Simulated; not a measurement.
## SnSeS monolayer, Janus: optical mode 4 A1 against strain, fitted and tested on a withheld row

System: SnSeS monolayer, Janus, 1 Sn, 1 S and 1 Se in the cell. From the study “SnSeS monolayer, Janus: modes against biaxial strain in the plane of the sheet”.

Method: DFT PBEsol, scalar-relativistic, plane waves, PAW; PAW set soft_1. Settings shared by all rows: cutoff 420 eV. These are harmonic frequencies at zero temperature: anharmonic shifts, linewidths and thermal expansion are left out. Spin-orbit coupling is left out, which can matter for the heavy elements here. The starting cell was built on a prototype and not taken from a measurement. The PAW files were made for PBE; the program adapts parts of them to the functional of the run, but their partial waves stay those of PBE, an approximation that was not tested in this session. Only the zone centre was solved, so an instability at another wavevector cannot show here. In a sheet the LO-TO splitting vanishes at the zone centre, so no such term is missing here.

Optical modes are counted from below at rest and tracked from member to member by their patterns, and modes that stay within 0.3 cm⁻¹ of each other stand once; labels, where given, are those at rest; the cell is clamped and the atoms are relaxed.

Results; the value marked ? is withheld:

| strain (%) | optical mode 4 A1 (cm⁻¹) |
| --- | --- |
| -3 | 344.79 |
| -2 | 338.21 |
| -1 | ? |
| 0 | 324.96 |
| 1 | 318.27 |
| 2 | 311.53 |
| 3 | 304.70 |
| 4 | 297.77 |
| 5 | 290.73 |

Q: Choose a law, fit it, and give the withheld optical mode 4 A1 (strain = -1 %).

**Law.** A mode that keeps its pattern shifts smoothly with strain, linearly at first; a cubic holds the slope and its change. In symbols, ω = c0 + c1 x + c2 x² + c3 x³, x in %, with optical mode 4 A1 in cm⁻¹.

**Fit.** Least squares on 8 rows gives c0 = 324.961, c1 = -6.6584, c2 = -0.024037 and c3 = -0.0027013.

| strain (%) | computed | fit | computed − fit |
| --- | --- | --- | --- |
| -3 | 344.79 | 344.793 | -0.003 |
| -2 | 338.21 | 338.203 | 0.007 |
| 0 | 324.96 | 324.961 | -0.001 |
| 1 | 318.27 | 318.276 | -0.006 |
| 2 | 311.53 | 311.526 | 0.004 |
| 3 | 304.70 | 304.697 | 0.003 |
| 4 | 297.77 | 297.770 | 0.000 |
| 5 | 290.73 | 290.730 | 0.000 |

At zero strain the mode shifts by -6.66 cm⁻¹, or -2.05 %, for each percent of strain.

**Prediction.** At strain = -1 % the law predicts 331.598 cm⁻¹. The computed value is 331.61 cm⁻¹, 0.012 above the prediction (under 0.1 % of it). The row lies between fitted rows, so this is an interpolation. The miss is 3.2 times the rms residual of the fit, 0.004.

Wall times in the study that this comes from, which may hold more runs than are used here (PBEsol, SnSeS, 3 atoms, cutoff 420 eV), all on 8 threads of Arm Neoverse V2, shared host:

| run | k-mesh | runs | wall time |
| --- | --- | --- | --- |
| cell relaxation | 6×6×1 | 1 | 6.2 s |
| cell relaxation | 9×9×1 | 2 | 6.4 to 7.4 s each |
| DFPT phonons | 9×9×1 | 9 | 21 to 26 s each |
| relaxation of atoms | 9×9×1 | 8 | 5.4 to 6.5 s each |

[Hosts, paths, dates, database ids (printed as entryN), source tags and the programs' standing remarks are cut or masked in the printed files.]
